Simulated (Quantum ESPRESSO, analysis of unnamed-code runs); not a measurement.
## Vibrations at C_P in AlP (F-43m) from displaced atoms (Quantum ESPRESSO)

Aim: the highest vibrational modes at C_P in AlP (F-43m), charge −1, from forces under small displacements. Model: a cell of 32 host atoms with 1 P taken out and 1 C put in.

Main program and level: Quantum ESPRESSO 7.5; Quantum ESPRESSO plane-wave DFT, LDA, GBRV 1.5 LDA potentials; relaxation and finite-displacement force constants of a defect supercell.

**1. Set-up**

The cell holds 32 atoms: 16 Al, 1 C and 15 P. Cell: a = 9.409 Å, b = 9.409 Å, c = 9.409 Å, α = 109.5°, β = 109.5°, γ = 109.5°. It derives from AlP. Nearest the centre at fractional (0.000, 0.000, 0.250): C17 at 0.03 Å, Al13 at 2.34 Å, Al4 at 2.35 Å, Al6 at 2.35 Å, Al1 at 2.35 Å, P22 at 3.83 Å, P20 at 3.83 Å, P21 at 3.83 Å. The cell carries charge −1.

The host's cell was relaxed beforehand at this level; the supercell's shortest repeat is 9.4 Å, and it is sampled at the zone centre.

**2. Relaxation**

Harmonic modes want a structure without forces; the start is slightly displaced and has no symmetry.

pw.in

```
&CONTROL
  calculation = 'relax'
  prefix = 'pwscf'
  outdir = './tmp'
  pseudo_dir = './pseudo'
  tprnfor = .true.
  disk_io = 'low'
  nstep = 90
  forc_conv_thr = 0.00047
  etot_conv_thr = 0.0001
/
&SYSTEM
  ibrav = 0
  nat = 32
  ntyp = 3
  ecutwfc = 45
  ecutrho = 360
  nbnd = 72
  occupations = 'smearing'
  smearing = 'fd'
  degauss = 0.00073499
  tot_charge = -1
  nosym = .true.
/
&ELECTRONS
  conv_thr = 3d-08
  electron_maxstep = 100
  mixing_beta = 0.5
/
&IONS
  ion_dynamics = 'bfgs'
/
ATOMIC_SPECIES
Al    26.9815 al_lda_v1.uspp.F.UPF
C     12.0110 c_lda_v1.2.uspp.F.UPF
P     30.9738 p_lda_v1.5.uspp.F.UPF
CELL_PARAMETERS angstrom
  -5.4323301266    5.4323301266   -5.4323301266
   5.4323301266    5.4323301266    5.4323301266
   5.4323301266   -5.4323301266   -5.4323301266
ATOMIC_POSITIONS crystal
Al     0.0007909360    0.0004141533    0.0003801794
Al     0.0007413611    0.2481426995    0.7501395185
Al     0.0025298837    0.5019333677    0.5007625873
Al     0.0001835608    0.7498196453    0.2486506317
Al     0.2487557601   -0.0011390883    0.7501859231
Al     0.2487759413    0.2491040981    0.5015917464
Al     0.2507623763    0.4955947626    0.2499178699
Al     0.2478756204    0.7479255620   -0.0006990860
Al     0.5032166152   -0.0000416670    0.5036911105
Al     0.4997766015    0.2491893067    0.2490998312
Al     0.5006913688    0.4972278622   -0.0007615747
Al     0.5025796020    0.7503480017    0.7499982017
Al     0.7520267412    0.0011761088    0.2507608320
Al     0.7500644508    0.2499982911   -0.0002422769
Al     0.7482290981    0.4984137807    0.7464326368
Al     0.7510217006    0.7490504600    0.4976991935
C      0.0017094278    0.0018761923    0.2480619779
P     -0.0006933121    0.2484471130   -0.0024519568
P      0.0010346770    0.5006822047    0.7498311984
P      0.0029188923    0.7529072747    0.5018540522
P      0.2491846372   -0.0003591953    0.0001047481
P      0.2494710756    0.2475611348    0.7486318046
P      0.2534084128    0.5028219739    0.5030681470
P      0.2536439104    0.7497960282    0.2516536791
P      0.4981302196   -0.0007737795    0.7476250732
P      0.5000571060    0.2505000485    0.5014606713
P      0.5026943608    0.5017579942    0.2502455156
P      0.5006535310    0.7500675244   -0.0002525297
P      0.7484778001   -0.0018104819    0.4997435317
P      0.7507083138    0.2509975644    0.2484859125
P      0.7513920139    0.5008894490    0.0004358985
P      0.7491871141    0.7514451351    0.7506471588
K_POINTS gamma
```

Command:

```
$ OMP_NUM_THREADS=1 mpirun -n 4 pw.x -in pw.in > pw.out
```

The log of the run:

```text
[shortened: banners, details of potentials and solvers, and blank lines are left out]
     gamma-point specific algorithms are used
     bravais-lattice index     =            0
     lattice parameter (alat)  =      17.7806  a.u.
     unit-cell volume          =    4327.2806 (a.u.)^3
     number of atoms/cell      =           32
     number of atomic types    =            3
     number of electrons       =       128.00
     number of Kohn-Sham states=           72
     kinetic-energy cutoff     =      45.0000  Ry
     charge density cutoff     =     360.0000  Ry
     scf convergence threshold =      3.0E-08
     mixing beta               =       0.5000
     number of iterations used =            8  plain     mixing
     energy convergence thresh.=      1.0E-04
     force convergence thresh. =      4.7E-04
     Exchange-correlation=  SLA  PZ   NOGX NOGC
                           (   1   1   0   0   0   0   0)
     nstep                     =           90
     crystal axes: (cart. coord. in units of alat)
               a(1) = (  -0.577350   0.577350  -0.577350 )
               a(2) = (   0.577350   0.577350   0.577350 )
               a(3) = (   0.577350  -0.577350  -0.577350 )
     PseudoPot. # 1 for Al read from file:
     al_lda_v1.uspp.F.UPF
     Pseudo is Ultrasoft + core correction, Zval =  3.0
[...]
PseudoPot. # 2 for C  read from file:
     c_lda_v1.2.uspp.F.UPF
     Pseudo is Ultrasoft + core correction, Zval =  4.0
     PseudoPot. # 3 for P  read from file:
     p_lda_v1.5.uspp.F.UPF
     Pseudo is Ultrasoft + core correction, Zval =  5.0
[...]
atomic species   valence    mass     pseudopotential
     Al                3.00    26.98150     Al( 1.00)
     C                 4.00    12.01100     C ( 1.00)
     P                 5.00    30.97380     P ( 1.00)
     No symmetry found
     site n.     atom                  positions (alat units)
         1        Al     tau(   1) = (   0.0000020   0.0004763  -0.0004370  )
         2        Al     tau(   2) = (   0.5759305  -0.2894000  -0.2902560  )
         3        Al     tau(   3) = (   0.5774462   0.0021366  -0.0007847  )
         4        Al     tau(   4) = (   0.5763611   0.2894560   0.2892441  )
[...]
number of k points=     1  Fermi-Dirac smearing, width (Ry)=  0.0007
                       cart. coord. in units 2pi/alat
        k(    1) = (   0.0000000   0.0000000   0.0000000), wk =   2.0000000
     Dense  grid:   249381 G-vectors     FFT dimensions: ( 108, 108, 108)
     Smooth grid:    88036 G-vectors     FFT dimensions: (  75,  75,  75)
     starting charge     126.9627, renormalised to     128.0000
     Self-consistent Calculation
     iteration #  1     ecut=    45.00 Ry     beta= 0.50
     total energy              =    -351.10912860 Ry
     estimated scf accuracy    <       2.27489349 Ry
     iteration #  2     ecut=    45.00 Ry     beta= 0.50
     total energy              =    -350.33552665 Ry
     estimated scf accuracy    <       7.47516319 Ry
     iteration #  3     ecut=    45.00 Ry     beta= 0.50
     total energy              =    -351.73561144 Ry
     estimated scf accuracy    <       0.57819489 Ry
[...]
estimated scf accuracy    <       0.00001687 Ry
[... 120 further cycles ...]
     iteration #  5     ecut=    45.00 Ry     beta= 0.50
     total energy              =    -351.89188310 Ry
     estimated scf accuracy    <          8.5E-09 Ry
     iteration #  6     ecut=    45.00 Ry     beta= 0.50
     total energy              =    -351.89188310 Ry
     estimated scf accuracy    <          7.8E-10 Ry
     iteration #  7     ecut=    45.00 Ry     beta= 0.50
     End of self-consistent calculation
          k = 0.0000 0.0000 0.0000 ( 10957 PWs)   bands (ev):
    -6.6655  -5.1144  -5.1135  -5.1128  -5.0683  -5.0665  -5.0619  -5.0218
    -5.0213  -5.0208  -5.0118  -5.0113  -5.0099  -4.2504  -4.2239  -4.2236
    -0.4881  -0.4880  -0.4877   0.3258   0.4531   0.4536   0.4681   0.4686
     0.4691   0.4882   0.4895   0.4899   0.6007   0.6010   0.6016   1.8975
[...]
the Fermi energy is     5.6175 ev
!    total energy              =    -351.89188310 Ry
     estimated scf accuracy    <          1.1E-10 Ry
     smearing contrib. (-TS)   =       0.00000000 Ry
     internal energy E=F+TS    =    -351.89188310 Ry
     The total energy is F=E-TS. E is the sum of the following terms:
     one-electron contribution =      52.95320073 Ry
     hartree contribution      =      31.67894469 Ry
     xc contribution           =    -161.11426939 Ry
     ewald contribution        =    -275.40975913 Ry
     convergence has been achieved in   7 iterations
     Forces acting on atoms (cartesian axes, Ry/au):
     atom    1 type  1   force =     0.00026673   -0.00032236   -0.00026876
     atom    2 type  1   force =    -0.00009880    0.00014111    0.00008612
     atom    3 type  1   force =    -0.00009656   -0.00039599   -0.00016182
     atom    4 type  1   force =     0.00014299    0.00029577   -0.00009765
[...]
Total force =     0.001692     Total SCF correction =     0.000015
     Energy error            =      1.2E-05 Ry
     Gradient error          =      5.2E-04 Ry/Bohr
     number of scf cycles    =  15
     number of bfgs steps    =  14
     energy             old  =    -351.8918708951 Ry
     energy             new  =    -351.8918831019 Ry
     CASE: energy            _new < energy            _old
     new trust radius        =       0.0018569075 bohr
     new conv_thr            =       0.0000000003 Ry
ATOMIC_POSITIONS (crystal)
Al               0.0005530141       -0.0001902556        0.0375606918
Al               0.0004971503        0.2465381566        0.7512157739
Al               0.0008572473        0.5014196926        0.4965550123
Al               0.0006216989        0.7877074770        0.2498523241
[...]
Self-consistent Calculation
     iteration #  1     ecut=    45.00 Ry     beta= 0.50
     total energy              =    -351.89188654 Ry
     estimated scf accuracy    <       0.00000218 Ry
     iteration #  2     ecut=    45.00 Ry     beta= 0.50
     total energy              =    -351.89188692 Ry
     estimated scf accuracy    <       0.00000091 Ry
     iteration #  3     ecut=    45.00 Ry     beta= 0.50
     total energy              =    -351.89188712 Ry
     estimated scf accuracy    <       0.00000009 Ry
[...]
estimated scf accuracy    <       0.00000001 Ry
     iteration #  5     ecut=    45.00 Ry     beta= 0.50
     total energy              =    -351.89188716 Ry
     estimated scf accuracy    <          3.5E-09 Ry
     iteration #  6     ecut=    45.00 Ry     beta= 0.50
     total energy              =    -351.89188716 Ry
     estimated scf accuracy    <          3.6E-10 Ry
     iteration #  7     ecut=    45.00 Ry     beta= 0.50
     End of self-consistent calculation
          k = 0.0000 0.0000 0.0000 ( 10957 PWs)   bands (ev):
    -6.6656  -5.1143  -5.1136  -5.1133  -5.0690  -5.0676  -5.0651  -5.0210
    -5.0205  -5.0201  -5.0110  -5.0106  -5.0094  -4.2516  -4.2234  -4.2232
    -0.4880  -0.4880  -0.4877   0.3261   0.4531   0.4535   0.4678   0.4682
     0.4687   0.4883   0.4895   0.4898   0.6010   0.6011   0.6015   1.8975
[...]
the Fermi energy is     5.6172 ev
!    total energy              =    -351.89188716 Ry
     estimated scf accuracy    <          9.5E-11 Ry
     smearing contrib. (-TS)   =       0.00000000 Ry
     internal energy E=F+TS    =    -351.89188716 Ry
     The total energy is F=E-TS. E is the sum of the following terms:
     one-electron contribution =      52.94432307 Ry
     hartree contribution      =      31.68339598 Ry
     xc contribution           =    -161.11464920 Ry
     ewald contribution        =    -275.40495700 Ry
     convergence has been achieved in   7 iterations
     Forces acting on atoms (cartesian axes, Ry/au):
     atom    1 type  1   force =     0.00014592   -0.00016800   -0.00016357
     atom    2 type  1   force =    -0.00006587    0.00001838    0.00001163
     atom    3 type  1   force =    -0.00003349   -0.00023627   -0.00006631
     atom    4 type  1   force =    -0.00011375    0.00003619   -0.00019464
[...]
Total force =     0.001171     Total SCF correction =     0.000016
     Energy error            =      4.1E-06 Ry
     Gradient error          =      3.1E-04 Ry/Bohr
     bfgs converged in  16 scf cycles and  15 bfgs steps
     (criteria: energy <  1.0E-04 Ry, force <  4.7E-04 Ry/Bohr)
     End of BFGS Geometry Optimization
     Final energy             =    -351.8918871574 Ry
Begin final coordinates
ATOMIC_POSITIONS (crystal)
Al               0.0005530141       -0.0001902556        0.0375606918
Al               0.0004971503        0.2465381566        0.7512157739
Al               0.0008572473        0.5014196926        0.4965550123
Al               0.0006216989        0.7877074770        0.2498523241
[...]
End final coordinates
   JOB DONE.
```

It took 3.7 min on 4 MPI ranks of Arm Neoverse V1, shared host; peak memory 1.3 GiB; 15 min of CPU time.

Step by step:

| step | energy less that of the first step (eV) |
| --- | --- |
| 0 | 0.0000 |
| 1 | -0.7620 |
| 2 | -1.4433 |
| 3 | -2.1554 |
| 4 | -2.4153 |
| 5 | -2.4940 |
| 6 | -2.5777 |
| 7 | -2.6077 |
| 8 | -2.6116 |
| 9 | -2.6126 |
| 10 | -2.6130 |
| 11 | -2.6133 |
| 12 | -2.6136 |
| 13 | -2.6139 |
| 14 | -2.6141 |
| 15 | -2.6142 |

The atoms that moved most (Å):

| atom | dx | dy | dz | length |
| --- | --- | --- | --- | --- |
| Al6 | -0.220 | -0.184 | 0.207 | 0.353 |
| Al1 | 0.200 | -0.207 | -0.204 | 0.353 |
| Al4 | 0.210 | 0.202 | 0.197 | 0.351 |
| Al13 | -0.209 | 0.196 | -0.200 | 0.349 |
| P24 | 0.056 | -0.023 | 0.073 | 0.095 |
| P23 | -0.068 | -0.063 | 0.000 | 0.093 |
| P29 | -0.051 | 0.069 | 0.011 | 0.086 |
| P30 | -0.048 | -0.026 | -0.063 | 0.084 |

Final coordinates:

```xyz
32
Lattice="-5.4323 5.4323 -5.4323 5.4323 5.4323 5.4323 5.4323 -5.4323 -5.4323" Properties=species:S:1:pos:R:3 pbc="T T T"
Al    0.2000   -0.2021   -0.2081
Al    5.4174   -2.7389   -2.7443
Al    5.4167    0.0311    0.0218
Al    5.6330    2.9252    2.9184
Al    2.7383   -2.7402   -5.4265
Al    2.5069   -0.2041   -2.5163
Al    2.7350    2.7076    0.0191
Al    2.7210    5.4582    2.6851
Al   -0.0295    0.0259   -5.4269
Al   -0.0322    2.7069   -2.7473
Al   -0.0311    5.4463    0.0214
Al    5.4032    2.6949   -2.7307
Al   -2.9259    2.9250   -5.6412
Al   -2.6940    5.4630   -2.7293
Al    2.7210    2.6954   -5.4078
Al    2.7351    5.4469   -2.7432
C     1.3534   -1.3546   -1.3614
P     1.3393    1.3117    1.3056
P     6.7847   -1.3545   -1.3603
P     6.7721    1.4118    1.4044
P    -1.3144    1.3089   -1.3495
P     4.0210   -1.3428   -4.0295
P     4.0200    1.3119   -1.3783
P     4.1182    4.0608    1.4013
P     1.3563   -1.3556   -6.7948
P     1.3665    1.3095   -4.0294
P     1.3499    4.0765   -1.3631
P     1.3671    6.8426    1.3042
P    -1.4118    1.4100   -6.7792
P    -1.4124    4.0653   -4.1277
P    -1.3136    6.8459   -1.3737
P     4.1178    4.0933   -4.1246
```

First to last step the energy falls by 2.614 eV; the largest move, 0.35 Å, is that of Al6 and 3 other atoms alike.

**3. Displaced atoms**

Forces at +u and −u give one row of force constants by a central difference; the threshold is tighter, since small differences of forces are read.

5 atoms, the light atom and those nearest to it (Al1, Al4, Al6, Al13 and C17) are moved by ±0.015 Å along x, y and z, one at a time: 30 runs. The first:

pw.in

```
&CONTROL
  calculation = 'scf'
  prefix = 'pwscf'
  outdir = './tmp'
  pseudo_dir = './pseudo'
  tprnfor = .true.
  disk_io = 'low'
/
&SYSTEM
  ibrav = 0
  nat = 32
  ntyp = 3
  ecutwfc = 45
  ecutrho = 360
  nbnd = 72
  occupations = 'smearing'
  smearing = 'fd'
  degauss = 0.00073499
  tot_charge = -1
  nosym = .true.
/
&ELECTRONS
  conv_thr = 6d-10
  electron_maxstep = 100
  mixing_beta = 0.5
  startingpot = 'file'
  startingwfc = 'file'
/
ATOMIC_SPECIES
Al    26.9815 al_lda_v1.uspp.F.UPF
C     12.0110 c_lda_v1.2.uspp.F.UPF
P     30.9738 p_lda_v1.5.uspp.F.UPF
CELL_PARAMETERS angstrom
  -5.4323301266    5.4323301266   -5.4323301266
   5.4323301266    5.4323301266    5.4323301266
   5.4323301266   -5.4323301266   -5.4323301266
ATOMIC_POSITIONS crystal
Al     0.0005530141    0.0011903674    0.0389413148
Al     0.0004971503    0.2465381566    0.7512157739
[... 1 atom line left out ...]
Al     0.0006216989    0.7877074770    0.2498523241
[... 1 atom line left out ...]
Al     0.2128214187    0.2119500712    0.4623459460
[... 6 atom lines left out ...]
Al     0.7884387710   -0.0000865589    0.2499162980
[... 3 atom lines left out ...]
C      0.0006233891   -0.0001100008    0.2498805312
[... 12 atom lines left out ...]
P      0.7540903697    0.2441706915    0.2499157167
[... 1 atom line left out ...]
P      0.7563875113    0.7557540567    0.7586426826
K_POINTS gamma
```

The log of the run:

```text
[shortened: banners, details of potentials and solvers, and blank lines are left out]
[banner, memory and clock lines left out]
     gamma-point specific algorithms are used
     bravais-lattice index     =            0
     lattice parameter (alat)  =      17.7806  a.u.
     unit-cell volume          =    4327.2806 (a.u.)^3
     number of atoms/cell      =           32
     number of atomic types    =            3
     number of electrons       =       128.00
     number of Kohn-Sham states=           72
     kinetic-energy cutoff     =      45.0000  Ry
     charge density cutoff     =     360.0000  Ry
     scf convergence threshold =      6.0E-10
     mixing beta               =       0.5000
     number of iterations used =            8  plain     mixing
     Exchange-correlation=  SLA  PZ   NOGX NOGC
                           (   1   1   0   0   0   0   0)
     crystal axes: (cart. coord. in units of alat)
               a(1) = (  -0.577350   0.577350  -0.577350 )
[...]
The initial density is read from file :
     ./tmp/pwscf.save/charge-density
     Self-consistent Calculation
     iteration #  1     ecut=    45.00 Ry     beta= 0.50
     total energy              =    -351.89143494 Ry
     estimated scf accuracy    <       0.00103475 Ry
     iteration #  2     ecut=    45.00 Ry     beta= 0.50
[...]
total energy              =    -351.89180411 Ry
     estimated scf accuracy    <          2.9E-09 Ry
     iteration # 10     ecut=    45.00 Ry     beta= 0.50
[...]
k = 0.0000 0.0000 0.0000 ( 10957 PWs)   bands (ev):
    -6.6658  -5.1184  -5.1109  -5.1099  -5.0799  -5.0685  -5.0674  -5.0230
[...]
the Fermi energy is     5.6172 ev
!    total energy              =    -351.89180412 Ry
     estimated scf accuracy    <          1.1E-10 Ry
[...]
convergence has been achieved in  10 iterations
     Forces acting on atoms (cartesian axes, Ry/au):
     atom    1 type  1   force =    -0.00598311    0.00073445    0.00072584
[...]
Total force =     0.007300     Total SCF correction =     0.000018
```

The job ended after 17 s (4 MPI ranks; peak memory 1.1 GiB; 66 s of CPU time).

Force on C17 when it is itself moved (eV/Å):

| move | Fx | Fy | Fz |
| --- | --- | --- | --- |
| −x | 0.2222 | 0.0016 | 0.0006 |
| +x | -0.2207 | 0.0014 | 0.0002 |
| −y | 0.0008 | 0.2226 | 0.0004 |
| +y | 0.0006 | -0.2196 | 0.0004 |
| −z | 0.0009 | 0.0015 | 0.2219 |
| +z | 0.0005 | 0.0015 | -0.2211 |

The 30 runs took 7.7 min together.

**4. The modes**

The force constants among the moved atoms are symmetrised, corrected on the diagonal by the sum over all atoms, weighted by the masses and diagonalised.

Frequencies (cm⁻¹): 231, 231, 231, 286, 287, 287, 319, 319, 320, 320, 320, 418, 628, 628, 629.

The highest, neighbours within 1.3 cm⁻¹ together:

| mode (cm⁻¹) | modes | mostly on | share |
| --- | --- | --- | --- |
| 628 | 3 | C17 | 0.82 |
| 418 | 1 | 4 Al atoms | 1.00 |
| 320 | 5 | 4 Al atoms | 0.99 |
| 287 | 3 | 4 Al atoms | 1.00 |

With one mass changed (modes that lie mostly on that atom and can be followed):

| atom | new mass (u) | mode (cm⁻¹) | with the new mass (cm⁻¹) | old over new |
| --- | --- | --- | --- | --- |
| C17 | 13.003 | 629 | 609 | 1.033 |
| C17 | 13.003 | 628 | 608 | 1.033 |
| C17 | 13.003 | 628 | 608 | 1.033 |

**5. What came out**

```
atoms displaced      : 5
highest modes        : 628 (3 modes), 418, 320 (5 modes), 287 (3 modes) cm⁻¹
highest mode lies on : C17, share 0.82
```

What this shows: The highest mode lies at 628 cm⁻¹, with a share of 0.82 on C17. In the relaxed cell the nearest neighbours of C17 are Al4 at 2.00 Å, Al13 at 2.00 Å and Al6 at 2.00 Å. A mass of 13.00 u on C17 moves the 629 cm⁻¹ mode to 609 cm⁻¹, a ratio of 1.033 against 1.040 for the atom alone on a fixed wall. The host's spectrum isn't part of this session; modes inside it are discrete here only because the other atoms are held. The runs told in this session's steps took 11 min of wall time together, on 4 MPI ranks. Limits: harmonic modes at zero temperature, one cell at the zone centre, and LDA's own bond lengths, which move frequencies by a few per cent; hydrogen in a bridge or a short hydrogen bond is strongly anharmonic, and modes on the outer displaced atoms depend on the cut.

[Logs are printed without paths, hosts, clocks, repeated set-up lines and the standing remarks that a program may print on its own settings, such as how far it seeks lower states.]

[Hosts, paths, dates, database ids (printed as entryN), source tags and the programs' standing remarks are cut or masked in the printed files.]
